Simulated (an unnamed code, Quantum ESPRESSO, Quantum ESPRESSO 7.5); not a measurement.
# Ballistic transmission: Fe chain with one atom pushed 1.0 Å aside at constant bond length

How well does the junction conduct in the ballistic limit? It is: Fe chain with one atom pushed 1.0 Å aside at constant bond length.

Program: Quantum ESPRESSO 7.5. Level of theory: plane-wave DFT, PBEsol, GBRV ultrasoft pseudopotentials (cross-check by the unnamed code with PAW datasets). Results are calculated unless marked as measured.

### Step 1. The starting structure

The cell holds 11 atoms: 11 Fe. Its edges and angles: a = 7.500 Å, b = 7.500 Å, c = 24.393 Å, α = 90.0°, β = 90.0°, γ = 90.0°. Regions: left lead, 5 atoms (5 Fe); channel, 1 atom (1 Fe); right lead, 5 atoms (5 Fe). Vacuum lies along a and b. The structure is stacked along c, and the current runs across the ab planes.

### Step 2. Ground state

One periodic cell holds a stretch of lead, the junction and more lead; the atoms stay as built.

The input, scf.in:

```
&control
  prefix = 'scf'
  outdir = './out'
  pseudo_dir = './pseudo'
  calculation = 'scf'
  tprnfor = .true.
/
&system
  ibrav = 0
  nat = 11
  ntyp = 1
  ecutwfc = 34
  ecutrho = 170
  occupations = 'smearing'
  smearing = 'mv'
  degauss = 0.01
  nspin = 2
  starting_magnetization(1) = 0.5
/
&electrons
  conv_thr = 1e-07
  mixing_beta = 0.25
  electron_maxstep = 120
  mixing_mode = 'local-TF'
/
ATOMIC_SPECIES
  Fe  55.8450  fe_pbesol_v1.5.uspp.F.UPF
CELL_PARAMETERS angstrom
  7.50000000000000 0.00000000000000 0.00000000000000
  0.00000000000000 7.50000000000000 0.00000000000000
  0.00000000000000 0.00000000000000 24.39344298097308
ATOMIC_POSITIONS crystal
  Fe  0.500000000000 0.500000000000 0.000000000000
  Fe  0.500000000000 0.500000000000 0.092647848103
  Fe  0.500000000000 0.500000000000 0.185295696205
  Fe  0.500000000000 0.500000000000 0.277943544308
  Fe  0.500000000000 0.500000000000 0.370591392410
  Fe  0.633333333000 0.500000000000 0.453676075949
  Fe  0.500000000000 0.500000000000 0.536760759487
  Fe  0.500000000000 0.500000000000 0.629408607590
  Fe  0.500000000000 0.500000000000 0.722056455692
  Fe  0.500000000000 0.500000000000 0.814704303795
  Fe  0.500000000000 0.500000000000 0.907352151897
K_POINTS automatic
  1 1 3 0 0 0
```

Run with:

```sh
$ OMP_NUM_THREADS=1 mpirun -n 4 pw.x -nk 1 -in scf.in > scf.out
```

The log of the run:

```text
Program PWSCF v.7.5 starts
[citation notice left out]

     Parallel version (MPI & OpenMP), running on       4 processor cores
     Number of MPI processes:                 4
     Threads/MPI process:                     1

     MPI processes distributed on     1 nodes
[...]
Current dimensions of program PWSCF are:
     Max number of different atomic species (ntypx) = 10
     Max number of k-points (npk) =  40000
     Max angular momentum in pseudopotentials (lmaxx) =  4
     Message from routine setup:
     using ibrav=0 with symmetry is DISCOURAGED, use correct ibrav instead

     R & G space division:  proc/nbgrp/npool/nimage =       4
     Subspace diagonalization in iterative solution of the eigenvalue problem:
     a serial algorithm will be used

     Parallelization info
     --------------------
     sticks:   dense  smooth     PW     G-vecs:    dense   smooth      PW
     Min         677     544    138                86645    62026    7930
     Max         678     545    139                86664    62037    7941
     Sum        2709    2177    553               346603   248123   31735

     Using Slab Decomposition

     bravais-lattice index     =            0
     lattice parameter (alat)  =      14.1729  a.u.
     unit-cell volume          =    9259.6001 (a.u.)^3
     number of atoms/cell      =           11
     number of atomic types    =            1
     number of electrons       =       176.00
     number of Kohn-Sham states=          106
     kinetic-energy cutoff     =      34.0000  Ry
     charge density cutoff     =     170.0000  Ry
     scf convergence threshold =      1.0E-07
     mixing beta               =       0.2500
     number of iterations used =            8  local-TF  mixing
     Exchange-correlation= SLA  PW   PSX  PSC
                           (   1   4  10   8   0   0   0)

     celldm(1)=  14.172946  celldm(2)=   0.000000  celldm(3)=   0.000000
     celldm(4)=   0.000000  celldm(5)=   0.000000  celldm(6)=   0.000000

     crystal axes: (cart. coord. in units of alat)
               a(1) = (   1.000000   0.000000   0.000000 )
               a(2) = (   0.000000   1.000000   0.000000 )
               a(3) = (   0.000000   0.000000   3.252459 )

     reciprocal axes: (cart. coord. in units 2 pi/alat)
               b(1) = (  1.000000  0.000000  0.000000 )
               b(2) = (  0.000000  1.000000  0.000000 )
               b(3) = (  0.000000  0.000000  0.307460 )

     PseudoPot. # 1 for Fe read from file:
     ./pseudo/fe_pbesol_v1.5.uspp.F.UPF
     Pseudo is Ultrasoft + core correction, Zval = 16.0
     Generated by new atomic code, or converted to UPF format
     Using radial grid of  861 points,  6 beta functions with:
                l(1) =   0
                l(2) =   0
                l(3) =   1
                l(4) =   1
                l(5) =   2
                l(6) =   2
     Q(r) pseudized with  8 coefficients,  rinner =    1.000   1.000   1.000
                                                       1.000   1.000

     atomic species   valence    mass     pseudopotential
     Fe               16.00    55.84500     Fe( 1.00)

     Starting magnetic structure
     atomic species   magnetization
     Fe              0.500

      2 Sym. Ops. (no inversion) found

   Cartesian axes

     site n.     atom                  positions (alat units)
         1        Fe     tau(   1) = (   0.5000000   0.5000000   0.0000000  )
         2        Fe     tau(   2) = (   0.5000000   0.5000000   0.3013333  )
         3        Fe     tau(   3) = (   0.5000000   0.5000000   0.6026667  )
         4        Fe     tau(   4) = (   0.5000000   0.5000000   0.9040000  )
         5        Fe     tau(   5) = (   0.5000000   0.5000000   1.2053333  )
         6        Fe     tau(   6) = (   0.6333333   0.5000000   1.4755629  )
         7        Fe     tau(   7) = (   0.5000000   0.5000000   1.7457924  )
         8        Fe     tau(   8) = (   0.5000000   0.5000000   2.0471257  )
         9        Fe     tau(   9) = (   0.5000000   0.5000000   2.3484591  )
        10        Fe     tau(  10) = (   0.5000000   0.5000000   2.6497924  )
        11        Fe     tau(  11) = (   0.5000000   0.5000000   2.9511257  )

     number of k points=     2  Marzari-Vanderbilt smearing, width (Ry)=  0.0100
                       cart. coord. in units 2pi/alat
        k(    1) = (   0.0000000   0.0000000   0.0000000), wk =   0.3333333
        k(    2) = (   0.0000000   0.0000000   0.1024866), wk =   0.6666667

     Dense  grid:   346603 G-vectors     FFT dimensions: (  60,  60, 192)

     Smooth grid:   248123 G-vectors     FFT dimensions: (  54,  54, 180)

     Estimated max dynamical RAM per process >     456.26 MB

     Estimated total dynamical RAM >       1.78 GB

     Check: negative core charge=   -0.000017
     Generating pointlists ...
     new r_m :   0.1243 (alat units)  1.7617 (a.u.) for type    1

     Initial potential from superposition of free atoms

     starting charge     164.9999, renormalised to     176.0000

     negative rho (up, down):  2.504E-03 8.348E-04
     Starting wfcs are  143 randomized atomic wfcs

     total cpu time spent up to now is        4.0 secs

     per-process dynamical memory:   136.4 Mb

     Self-consistent Calculation

     iteration #  1     ecut=    34.00 Ry     beta= 0.25
     Davidson diagonalization with overlap
     ethr =  1.00E-02,  avg # of iterations =  5.5

     negative rho (up, down):  3.845E-01 6.954E-02

     total cpu time spent up to now is       16.5 secs

     total energy              =   -2745.86270194 Ry
     estimated scf accuracy    <      63.62752190 Ry

     total magnetization       =    36.00 Bohr mag/cell
     absolute magnetization    =    45.24 Bohr mag/cell

     iteration #  2     ecut=    34.00 Ry     beta= 0.25
[...]
negative rho (up, down):  8.468E-01 9.311E-02

[...]
total energy              =   -2743.82554063 Ry
     estimated scf accuracy    <      21.35701512 Ry

     total magnetization       =    36.00 Bohr mag/cell
     absolute magnetization    =    44.19 Bohr mag/cell

     iteration #  3     ecut=    34.00 Ry     beta= 0.25
[...]
negative rho (up, down):  6.691E-01 8.198E-02

[...]
total energy              =   -2748.70904979 Ry
     estimated scf accuracy    <       3.30626685 Ry

     total magnetization       =    34.67 Bohr mag/cell
     absolute magnetization    =    35.34 Bohr mag/cell

[...]
negative rho (up, down):  1.145E-03 1.697E-04

[...]
total energy              =   -2749.22290634 Ry
     estimated scf accuracy    <       0.00000036 Ry

     total magnetization       =    36.00 Bohr mag/cell
     absolute magnetization    =    36.38 Bohr mag/cell

     iteration # 27     ecut=    34.00 Ry     beta= 0.25
[...]
negative rho (up, down):  1.160E-03 1.733E-04

[...]
total energy              =   -2749.22290787 Ry
     estimated scf accuracy    <       0.00000026 Ry

     total magnetization       =    36.00 Bohr mag/cell
     absolute magnetization    =    36.38 Bohr mag/cell

     iteration # 28     ecut=    34.00 Ry     beta= 0.25
[...]
negative rho (up, down):  1.168E-03 1.783E-04

     Magnetic moment per site  (integrated on atomic sphere of radius R)
     atom   1 (R=0.124)  charge= 13.8694  magn=  2.9742
     atom   2 (R=0.124)  charge= 13.8697  magn=  2.9641
     atom   3 (R=0.124)  charge= 13.8672  magn=  2.9715
     atom   4 (R=0.124)  charge= 13.8695  magn=  2.9598
     atom   5 (R=0.124)  charge= 13.8698  magn=  2.9310
     atom   6 (R=0.124)  charge= 13.8880  magn=  2.8656
     atom   7 (R=0.124)  charge= 13.8705  magn=  2.9310
     atom   8 (R=0.124)  charge= 13.8708  magn=  2.9598
     atom   9 (R=0.124)  charge= 13.8673  magn=  2.9716
     atom  10 (R=0.124)  charge= 13.8689  magn=  2.9640
     atom  11 (R=0.124)  charge= 13.8677  magn=  2.9741

[...]
End of self-consistent calculation

 ------ SPIN UP ------------

          k = 0.0000 0.0000 0.0000 ( 31021 PWs)   bands (ev):

   -90.4647 -90.4553 -90.4500 -90.4304 -90.4161 -90.4063 -90.3835 -90.3772
   -90.3533 -90.3490 -90.1440 -56.9583 -56.9581 -56.9418 -56.9342 -56.9272
   -56.9209 -56.9182 -56.9101 -56.9058 -56.8994 -56.8988 -56.8885 -56.8770
   -56.8734 -56.8721 -56.8708 -56.8557 -56.8527 -56.8433 -56.8410 -56.6302
   -56.5334 -56.3269 -56.2859 -56.2122 -56.1694 -56.0411 -56.0334 -55.8770
   -55.8639 -55.7464 -55.7455 -55.6807  -6.6570  -6.3998  -6.1664  -5.5855
    -5.5471  -5.4326  -5.4000  -5.3439  -5.3196  -5.1892  -5.1483  -5.1353
    -5.1103  -5.0618  -5.0575  -4.9794  -4.9633  -4.9602  -4.9354  -4.9242
    -4.9030  -4.8887  -4.8661  -4.8368  -4.8030  -4.7736  -4.7456  -4.7275
    -4.6968  -4.6400  -4.6393  -4.6341  -4.6216  -4.5341  -4.5315  -4.4844
    -4.4602  -4.4454  -4.4402  -4.3849  -4.3767  -4.3174  -4.2730  -4.1808
    -3.9107  -3.9046  -3.8971  -3.8352  -3.7741  -3.6831  -3.5716  -3.5489
    -3.2900  -3.2453  -3.2224  -3.1861  -3.1215  -3.0510  -3.0248  -2.9601
    -2.8266  -2.8221

          k = 0.0000 0.0000 0.1025 ( 30994 PWs)   bands (ev):

   -90.4647 -90.4554 -90.4499 -90.4305 -90.4160 -90.4064 -90.3834 -90.3773
   -90.3533 -90.3491 -90.1440 -56.9583 -56.9581 -56.9418 -56.9342 -56.9272
   -56.9209 -56.9182 -56.9101 -56.9058 -56.8993 -56.8987 -56.8885 -56.8769
   -56.8734 -56.8721 -56.8707 -56.8557 -56.8527 -56.8432 -56.8410 -56.6302
   -56.5334 -56.3282 -56.2798 -56.2287 -56.1407 -56.0914 -55.9816 -55.9235
   -55.8214 -55.7790 -55.7253 -55.6822  -6.6457  -6.4486  -6.0716  -5.7614
    -5.4476  -5.4338  -5.3850  -5.3382  -5.2740  -5.2108  -5.1476  -5.1147
    -5.1076  -5.0776  -5.0758  -5.0113  -4.9928  -4.9775  -4.9546  -4.9344
    -4.9148  -4.8562  -4.8502  -4.7938  -4.7823  -4.7560  -4.7375  -4.6953
    -4.6854  -4.6596  -4.6504  -4.6244  -4.5982  -4.5648  -4.5601  -4.5436
    -4.4825  -4.4704  -4.4432  -4.3896  -4.3079  -4.2530  -4.2045  -4.1286
    -4.0647  -4.0138  -3.9480  -3.7842  -3.6621  -3.6581  -3.5177  -3.4544
    -3.3932  -3.3263  -3.3093  -3.1778  -3.1090  -3.0877  -3.0284  -2.9982
    -2.9702  -2.3285

 ------ SPIN DOWN ----------

          k = 0.0000 0.0000 0.0000 ( 31021 PWs)   bands (ev):

   -86.8495 -86.8458 -86.8376 -86.8175 -86.8040 -86.7867 -86.7750 -86.7639
   -86.7578 -86.7502 -86.6441 -53.2927 -53.2630 -53.2080 -53.2026 -53.1961
   -53.1880 -53.1855 -53.1848 -53.1783 -53.1729 -53.1649 -53.1610 -53.1571
   -53.1518 -53.1393 -53.1377 -53.1342 -53.1322 -53.1271 -53.1194 -53.1188
   -53.1169 -53.1144 -53.1124 -53.0662 -52.9876 -52.9686 -52.9434 -52.7941
   -52.7819 -52.6567 -52.6491 -52.5991  -5.2558  -4.9470  -4.8615  -3.9499
    -3.9301  -3.0696  -3.0489  -2.9616  -2.9419  -2.9189  -2.7755  -2.7067
    -2.6528  -2.6080  -2.5364  -2.4960  -2.3867  -2.3137  -2.2972  -2.2297
    -2.2179  -2.1512  -1.9690  -1.9276  -1.9011  -1.8310  -1.7870  -1.7564
    -1.7350  -1.7327  -1.7044  -1.6924  -1.6250  -1.6037  -1.6021  -1.5776
    -1.4381  -1.4181  -1.4106  -1.4044  -1.2533  -1.2431  -1.1926  -1.1819
    -1.1754  -1.1429  -1.1303  -1.0895  -1.0244  -0.9629  -0.9545  -0.8989
    -0.8800  -0.7460  -0.7005  -0.6048  -0.5988  -0.5628  -0.2936  -0.2018
    -0.1858  -0.1113

          k = 0.0000 0.0000 0.1025 ( 30994 PWs)   bands (ev):

   -86.8493 -86.8461 -86.8373 -86.8181 -86.8029 -86.7885 -86.7720 -86.7669
   -86.7565 -86.7504 -86.6441 -53.2939 -53.2593 -53.2155 -53.2001 -53.1945
   -53.1879 -53.1856 -53.1850 -53.1782 -53.1705 -53.1658 -53.1651 -53.1531
   -53.1514 -53.1473 -53.1383 -53.1381 -53.1256 -53.1211 -53.1210 -53.1168
   -53.1151 -53.1143 -53.1128 -53.0606 -53.0002 -52.9876 -52.9006 -52.8437
   -52.7359 -52.6903 -52.6260 -52.6038  -5.2250  -5.0863  -4.6468  -4.3197
    -3.5139  -3.1144  -3.0518  -3.0472  -2.9486  -2.9189  -2.8126  -2.7928
    -2.6251  -2.5863  -2.5846  -2.5062  -2.4219  -2.3856  -2.3239  -2.1259
    -2.1054  -2.0841  -1.9561  -1.9524  -1.8882  -1.8865  -1.8286  -1.7558
    -1.7260  -1.7046  -1.6793  -1.6257  -1.5809  -1.5658  -1.5262  -1.5175
    -1.4583  -1.4517  -1.3729  -1.3523  -1.3169  -1.2998  -1.2867  -1.1955
    -1.1864  -1.1712  -1.1414  -1.0850  -1.0808  -1.0019  -0.9358  -0.9308
    -0.8960  -0.8043  -0.7188  -0.5980  -0.5113  -0.4316  -0.3935  -0.2789
    -0.1983  -0.1235

     the Fermi energy is    -1.8309 ev

!    total energy              =   -2749.22290975 Ry
     estimated scf accuracy    <       0.00000008 Ry
     smearing contrib. (-TS)   =      -0.00318970 Ry
     internal energy E=F+TS    =   -2749.21972005 Ry

     The total energy is F=E-TS. E is the sum of the following terms:
     one-electron contribution =   -4208.62185518 Ry
     hartree contribution      =    2077.84315036 Ry
     xc contribution           =    -316.41409270 Ry
     ewald contribution        =    -302.02692253 Ry

     total magnetization       =    36.00 Bohr mag/cell
     absolute magnetization    =    36.38 Bohr mag/cell

     convergence has been achieved in  28 iterations

     negative rho (up, down):  1.168E-03 1.783E-04

     Forces acting on atoms (cartesian axes, Ry/au):

     atom    1 type  1   force =     0.00017145    0.00000000   -0.00460116
     atom    2 type  1   force =    -0.00022716    0.00000000    0.00488321
     atom    3 type  1   force =    -0.00015804    0.00000000   -0.00434486
     atom    4 type  1   force =     0.00407111    0.00000000    0.00245353
     atom    5 type  1   force =    -0.00088084    0.00000000    0.01816310
     atom    6 type  1   force =    -0.00595202    0.00000000   -0.00000673
     atom    7 type  1   force =    -0.00087318    0.00000000   -0.01815528
     atom    8 type  1   force =     0.00405329    0.00000000   -0.00245884
     atom    9 type  1   force =    -0.00015399    0.00000000    0.00435549
     atom   10 type  1   force =    -0.00021786    0.00000000   -0.00489614
     atom   11 type  1   force =     0.00016723    0.00000000    0.00460769

     Total force =     0.029493     Total SCF correction =     0.000603

[...]
=------------------------------------------------------------------------------=
   JOB DONE.
=------------------------------------------------------------------------------=
```

Run time: 4.1 min. Hardware: 4 MPI ranks of Arm Neoverse V2, shared host; peak memory 1.9 GiB.

Numbers from this step:

| Quantity | Value |
| --- | --- |
| free energy | -37405.0832 eV |
| Fermi energy | -1.831 eV |
| magnetization | 36 μB |
| absolute magnetization | 36.38 μB |

The program's own clock; routines nest. Time by routine:

| routine | wall time (s) | calls |
| --- | --- | --- |
| PWSCF | 247.6 | 1 |
| electrons | 241.9 | 1 |
| c_bands | 182.7 | 28 |
| cegterg | 179.7 | 112 |
| h_psi | 107.6 | 521 |
| fftw | 89.91 | 67368 |
| vloc_psi | 78.95 | 521 |
| sum_band | 36.1 | 28 |
| calbec | 20.51 | 649 |
| h_psi:calbec | 13.87 | 521 |
| add_vuspsi | 13.77 | 521 |
| s_psi | 13.73 | 521 |
| mix_rho | 11.07 | 28 |
| newd | 8.93 | 29 |

The run needed 28 iterations to bring the estimated error under 1e-07 Ry; the largest force on any atom, held or free, is 0.47 eV/Å. The cell keeps a moment of 36.0 μB.

[end of part 1 of 5]

[Logs are printed without paths, hosts, clocks, repeated set-up lines and the standing remarks that a program may print on its own settings, such as how far it seeks lower states.]

[Hosts, paths, dates, database ids (printed as entryN), source tags and the programs' standing remarks are cut or masked in the printed files.]

[Maps of the electrostatic potential energy from the unnamed code leave out the sawtooth potential of an applied field or a dipole correction, so their vacuum need not be flat; planar profiles and work functions include it.]
